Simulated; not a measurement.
# Y on Ir(100): change of the work function, part 4 of 5

Wanted: Δφ(θ) for Y/Ir(100), starting from the bridge site.

Plane-wave DFT, PBE-D3(BJ), built-in PAW.

So far, work function, upper face (eV): step 2 (the clean slab) 5.55; step 3 (adsorbate added, coverage 0.25 ML) 2.26; step 4 (the covered slab, coverage 0.5 ML) 3.23; step 6 (the slab at 0.25 ML, atoms frozen) 2.26.

**7. The substrate of the 0.25 ML cell alone**

System of this step: Y/Ir(100), substrate alone, atoms held. The cell holds 16 atoms: 16 Ir. Its edges and angles: a = 5.431 Å, b = 5.431 Å, c = 26.906 Å, α = 90.0°, β = 90.0°, γ = 90.0°. Vacuum lies along c.

The second part, atoms unmoved.

Contents of input.yaml:

```yaml
crystal:
  lattice:
    - [5.4305800796, 0.0, 0.0]
    - [0.0, 5.4305800796, 0.0]
    - [0.0, 0.0, 26.9064714726]
  atoms:
    - { symbol: Ir, position: [0.25, 0.25, 0.3344920202] }
    - { symbol: Ir, position: [0.0, 0.0, 0.4058503179] }
    - { symbol: Ir, position: [0.25, 0.2531409209, 0.4788203427] }
    - { symbol: Ir, position: [-0.0075614279, 0.0, 0.5460198793] }
    - { symbol: Ir, position: [0.25, 0.75, 0.3344920202] }
    - { symbol: Ir, position: [0.0, 0.5, 0.4058503179] }
    - { symbol: Ir, position: [0.25, 0.7468590791, 0.4788203427] }
    - { symbol: Ir, position: [0.0012515569, 0.5, 0.5494304995] }
    - { symbol: Ir, position: [0.75, 0.25, 0.3344920202] }
    - { symbol: Ir, position: [0.5, 0.0, 0.4058503179] }
    - { symbol: Ir, position: [0.75, 0.2568174934, 0.4774489104] }
    - { symbol: Ir, position: [0.5075614279, 0.0, 0.5460198793] }
    - { symbol: Ir, position: [0.75, 0.75, 0.3344920202] }
    - { symbol: Ir, position: [0.5, 0.5, 0.4058503179] }
    - { symbol: Ir, position: [0.75, 0.7431825066, 0.4774489104] }
    - { symbol: Ir, position: [0.4987484431, 0.5, 0.5494304995] }
kpoints:
  mp_grid: { grid: [6, 6, 1] }
hamiltonian:
  xc: pbe
  dispersion: d3bj
scf:
  occupations: { method: fermi_dirac, width: 0.1 }
  convergence: { dr2_threshold: 1.0e-08 }
efield:
  axis: 3
  dipole_correction: true
  ramp_position: 0.97
  ramp_width: 0.06
output:
  write_potential: true
  write_density: true
  volumetric_format: npy
```

Command:

```console
$ dft run input.yaml --threads 4 --pin off --max-ram 12288MiB --backend cpu --events-out ev --progress --plain --runs-dir out
```

Numbers of over 12 decimals in the logs are rounded to 6 here.

Output:

```text
[...]
Crystal: 16 atoms, lattice volume = 793.504 Å³
Basis set: ecut = 420 eV, 15485 PW (Γ)
Bands: 164, of which v1, the nominal top of the filled ones, is band 136 counted from 1 (135 counted from 0)
Symmetry: 4 space group operations
[...]
k-points: 16 of 36
[...]
SCF iter   1: F=—  HF=-190962.510010 eV  |F-HF|=—  |Δ(HF+E_count)|=         —  Δρ=6.27e-3  dr2=2.14e0  ethr=1.77e-3  p=0.006 e·Å  D=1.42e-3 V/Å  ΔV_dip=-0.04 eV  dr2_dipole=6.30e-3  V_vac-E_F(+/−)=5.10/5.14 eV  ⟨swp⟩=8.2  Hψ=11297  notcnv=0  defer=33
[...]
SCF iter  10: F=-190962.426716 eV  HF=-190962.426716 eV  |F-HF|=1.86e-9  |Δ(HF+E_count)|=   4.09e-8  Δρ=5.12e-7  dr2=3.25e-9  ethr=3.68e-12  p=0.002 e·Å  D=3.85e-4 V/Å  ΔV_dip=-0.01 eV  dr2_dipole=3.26e-11  V_vac-E_F(+/−)=5.54/5.55 eV  ⟨swp⟩=25.4  Hψ=8321  notcnv=0
SCF 1 converged in 10 iterations: F = -190962.426716 eV  dr2 = 3.25e-9
[...]
SCF converged after 10 iterations
Free energy (F): -190962.426716 eV
[...]
Internal energy: -190961.662358 eV  (E = F + TS)
E sigma→0 (E₀):  -190962.044537 eV
Entropy (-TS):   -0.764358 eV (-47.772 meV/atom)
Fermi energy:    3.365912 eV
Dipole field:    D = 0.000389 V/Å  (p = 0.001704 e·Å, saw-weighted, corrected)
Work function:   Φ+ = 5.5382 eV   Φ− = 5.5486 eV
[...]
--- Band table (eV; the first three rows and the last of 16) ---
  k-point 0: bands = [... 132 lower, 3.4910, 3.4917, 3.8788, 3.8805, 4.1190, 4.1498, 4.1542, 4.1659, ... 24 higher]
  k-point 1: bands = [... 132 lower, 3.5477, 3.6634, 3.7250, 3.7397, 3.8461, 3.8479, 3.8848, 3.9252, ... 24 higher]
  k-point 2: bands = [... 132 lower, 3.1497, 3.2288, 3.2822, 3.4281, 3.5884, 3.5927, 3.6149, 3.8491, ... 24 higher]
  k-point 15: bands = [... 132 lower, 2.1823, 2.1914, 2.2039, 2.2417, 3.0101, 3.0282, 3.0433, 3.0759, ... 24 higher]
```

Wall time 93 s (4 threads of Arm Neoverse V1, shared host); peak memory 3.7 GiB; 6 min of CPU time.

This step gave:

- energy at zero smearing: -190962.0445 eV
- work function, upper face: 5.538 eV
- dipole along the normal: 0.001704 e·Å

The work function of the upper face is 5.54 eV.

**8. The adsorbate layer of the 0.25 ML cell alone**

System of this step: Y/Ir(100), adsorbate layer alone, atoms held. The cell holds 1 atom: 1 Y. Its edges and angles: a = 5.431 Å, b = 5.431 Å, c = 26.906 Å, α = 90.0°, β = 90.0°, γ = 90.0°. Vacuum lies along c.

The third part; a free layer of atoms may carry a moment, so spin is on.

input.yaml, the sections that differ from step 7:

```yaml
crystal:
  lattice:
    - [5.4305800796, 0.0, 0.0]
    - [0.0, 5.4305800796, 0.0]
    - [0.0, 0.0, 26.9064714726]
  atoms:
    - { symbol: "Y", position: [0.25, 0.0, 0.626135826], spin: 1.0 }
magnetization:
  spin_polarized: true
# kpoints, hamiltonian, scf, efield, output: as in step 7
```

Output:

```text
[...]
Crystal: 1 atoms, lattice volume = 793.504 Å³
Basis set: ecut = 420 eV, 15485 PW (Γ)
Bands: 10, of which v1, the nominal top of the filled ones, is band 6 counted from 1 (5 counted from 0)
Symmetry: 8 space group operations
k-points: 10 of 36
[...]
Starting moments: Σ|m| = 1 μB on 1 of 1 site
[...]
SCF iter   1: F=—  HF=-3844.967185 eV  |F-HF|=—  |Δ(HF+E_count)|=         —  Δρ=1.63e-3 (↑1.63e-3 ↓4.78e-4)  dr2=7.82e-2  dr2_m=4.19e-3  M=0.968 μB ∫|m|=0.968 μB  β_m=1.00  ethr=6.64e-4  p=0.000 e·Å  D=4.01e-9 V/Å  ΔV_dip=-0.00 eV  dr2_dipole=4.75e-11  V_vac-E_F(+/−)=3.02/3.02 eV  ⟨swp⟩=1.0  Hψ=3494  notcnv=0
[...]
automatic band count: the SCF goes on with 14 bands, as 10 were too few: the levels above may hold too much charge
[...]
spin=Collinear: LDOS preconditioning applied to the charge; magnetization (m = ρ↑ − ρ↓) channel mixes plain (no charge-response kernel on spin).
SCF iter   2: F=—  HF=-3844.970486 eV  |F-HF|=—  |Δ(HF+E_count)|=   3.30e-3  Δρ=1.21e-3 (↑1.21e-3 ↓6.18e-4)  dr2=6.15e-2  dr2_m=9.35e-4  M=0.972 μB ∫|m|=0.972 μB  β_m=0.65  ethr=6.64e-4  p=-0.000 e·Å  D=-4.58e-7 V/Å  ΔV_dip=0.00 eV  dr2_dipole=1.51e-9  V_vac-E_F(+/−)=3.03/3.03 eV  ⟨swp⟩=1.9  Hψ=328  notcnv=0
density mixer auto → msr1: a metal under ldos (density of states about μ 2.92 of a free-electron gas's, 30 screened modes)
SCF iter   3: F=—  HF=-3844.969597 eV  |F-HF|=—  |Δ(HF+E_count)|=   8.89e-4  Δρ=7.52e-4 (↑7.52e-4 ↓7.16e-4)  dr2=7.98e-3  dr2_m=2.47e-3  M=0.977 μB ∫|m|=0.977 μB  β_m=0.82  ethr=5.59e-4  p=0.000 e·Å  D=4.29e-6 V/Å  ΔV_dip=-0.00 eV  dr2_dipole=1.10e-8  V_vac-E_F(+/−)=3.11/3.11 eV  ⟨swp⟩=2.5  Hψ=484  notcnv=0
[...]
SCF iter  16: F=-3844.994930 eV  HF=-3844.994930 eV  |F-HF|=2.91e-10  |Δ(HF+E_count)|=   1.52e-8  Δρ=1.90e-7 (↑1.90e-7 ↓6.05e-8)  dr2=1.87e-10  dr2_m=9.59e-11  M=1.041 μB ∫|m|=1.041 μB  ethr=9.38e-12  p=0.000 e·Å  D=2.52e-6 V/Å  ΔV_dip=-0.00 eV  dr2_dipole=6.06e-14  V_vac-E_F(+/−)=3.14/3.14 eV  ⟨swp⟩=3.2  Hψ=1194  notcnv=0
SCF 1 converged in 16 iterations: F = -3844.994930 eV  dr2 = 1.87e-10
[...]
at 1 of the mixer's solves, the last at iteration 6, it left a direction of its history that read negative out of its fit and stepped the other way along it
[...]
SCF converged after 16 iterations
Magnetization: 1.0414 μB (6.0207 up, 4.9793 down)
Absolute magnetization: 1.0420 μB (∫|ρ↑−ρ↓|, with the PAW one-centre terms)
[...]
Per-site moments (μB) at R_I (Å): [(0.937530, 2.240114282835)]
Free energy (F): -3844.994930 eV
[...]
Internal energy: -3844.850438 eV  (E = F + TS)
E sigma→0 (E₀):  -3844.922684 eV
Entropy (-TS):   -0.144492 eV (-144.492 meV/atom)
Fermi energy:    -2.491394 eV
Dipole field:    D = 0.000003 V/Å  (p = 0.000012 e·Å, saw-weighted, corrected)
Work function:   Φ+ = 3.1433 eV   Φ− = 3.1434 eV
[...]
--- Band table (eV; the first three rows and the last of 20) ---
  k-point 0 ↑: bands = [... 2 lower, -27.6133, -27.6094, -4.4317, -2.7244, -2.6161, -1.8705, -1.8705, -1.7211, ... 4 higher]
  k-point 1 ↑: bands = [... 2 lower, -27.6133, -27.6093, -4.2951, -2.6759, -2.5933, -2.0217, -1.8631, -1.7835, ... 4 higher]
  k-point 2 ↑: bands = [... 2 lower, -27.6132, -27.6093, -3.9599, -2.5977, -2.4591, -2.1777, -1.8955, -1.8481, ... 4 higher]
  k-point 9 ↓: bands = [... 2 lower, -27.2171, -27.1197, -2.2959, -2.2286, -1.8558, -1.8558, -1.1867, -1.1867, ... 4 higher]
```

The job ended after 13 s (4 threads; peak memory 1 GiB).

Numbers from this step:

* energy at zero smearing: -3844.9227 eV
* total moment: 1.041 μB
* site moments: 0.9375 μB
* work function, upper face: 3.143 eV
* dipole along the normal: 1.18e-5 e·Å

Site moment by atom:

| atom | site moment (μB) |
| --- | --- |
| Y1 | 0.938 |

The free layer carries a moment of 1.0 μB a cell.

**9. Density difference at 0.25 ML**

This step: plane-wave DFT, PBE-D3(BJ), built-in PAW; density difference on adsorption.

The densities of the parts are taken from that of the whole and averaged over planes; the first moment of what is left gives the step in the potential.

Numbers from this step:

- largest charge moved: 0.01333 e/Å²
- potential step from the moved charge: -3.281 eV

The electron density difference oscillates, so the rows of the table below give means over windows of 1 Å about each position, cut where the curve ends. Its maxima inside the range that stand out by 2 % of the span (Å: e/Å³): 10.2: 3.7e-4, 11.5: 4.2e-4, 12.9: 0.00181, 14.2: -0.00225, 14.8: -0.00211, 15.8: 0.0257, 17.3: -2.1e-4. Its minima: 10.9: -4.5e-4, 12.1: -6.1e-4, 13.9: -0.00391, 14.5: -0.00556, 15.1: -0.00757, 16.9: -0.0115, 18.1: -0.00660.

Planar mean, whole system less its parts. Table of electron density difference by z; means over each step:

| z (Å) | electron density difference (e/Å³) |
| --- | --- |
| 6 | -2.6e-6 |
| 7 | -2.4e-5 |
| 8 | 2.6e-5 |
| 9 | -7.6e-5 |
| 10 | 1.8e-4 |
| 11 | -1.5e-4 |
| 12 | -1.7e-4 |
| 13 | 8.5e-4 |
| 14 | -0.00323 |
| 15 | -0.00170 |
| 16 | 0.0174 |
| 17 | -0.00512 |
| 18 | -0.00493 |
| 19 | -0.00271 |
| 20 | -3.2e-4 |
| 21 | 2.6e-6 |
| 22 | 1.0e-5 |
| 23 | 3.1e-6 |
| 24 | 7.1e-7 |

Planar mean, whole system less its parts. The electrons moved below z by z:

| z (Å) | electrons moved below z (e/Å²) |
| --- | --- |
| 6.0 | -1.0e-6 |
| 6.5 | -3.3e-6 |
| 7.0 | -1.1e-5 |
| 7.5 | -3.1e-5 |
| 8.0 | -5.7e-5 |
| 8.5 | 2.0e-5 |
| 9.0 | -4.9e-5 |
| 9.5 | -7.1e-5 |
| 10.0 | -5.0e-7 |
| 10.5 | 1.1e-4 |
| 11.0 | -8.8e-5 |
| 11.5 | -9.0e-6 |
| 12.0 | -1.3e-4 |
| 12.5 | -1.7e-4 |
| 13.0 | 5.9e-4 |
| 13.5 | 5.4e-4 |
| 14.0 | -0.00113 |
| 14.5 | -0.00301 |
| 15.0 | -0.00501 |
| 15.5 | -0.00315 |
| 16.0 | 0.00874 |
| 16.5 | 0.0132 |
| 17.0 | 0.00884 |
| 17.5 | 0.00791 |
| 18.0 | 0.00563 |
| 18.5 | 0.00262 |
| 19.0 | 9.1e-4 |
| 19.5 | 2.4e-4 |
| 20.0 | 2.6e-5 |
| 20.5 | -2.0e-5 |
| 21.0 | -2.1e-5 |
| 21.5 | -1.4e-5 |
| 22.0 | -7.5e-6 |
| 22.5 | -4.0e-6 |
| 23.0 | -2.1e-6 |
| 23.5 | -1.2e-6 |

(Continued in part 5 of 5.)

[Logs are printed without paths, hosts, clocks, repeated set-up lines and the standing remarks that a program may print on its own settings, such as how far it seeks lower states.]

[Hosts, paths, dates, database ids (printed as entryN), source tags and the programs' standing remarks are cut or masked in the printed files.]

[Maps of the electrostatic potential energy from the program leave out the sawtooth potential of an applied field or a dipole correction, so their vacuum need not be flat; planar profiles and work functions include it.]
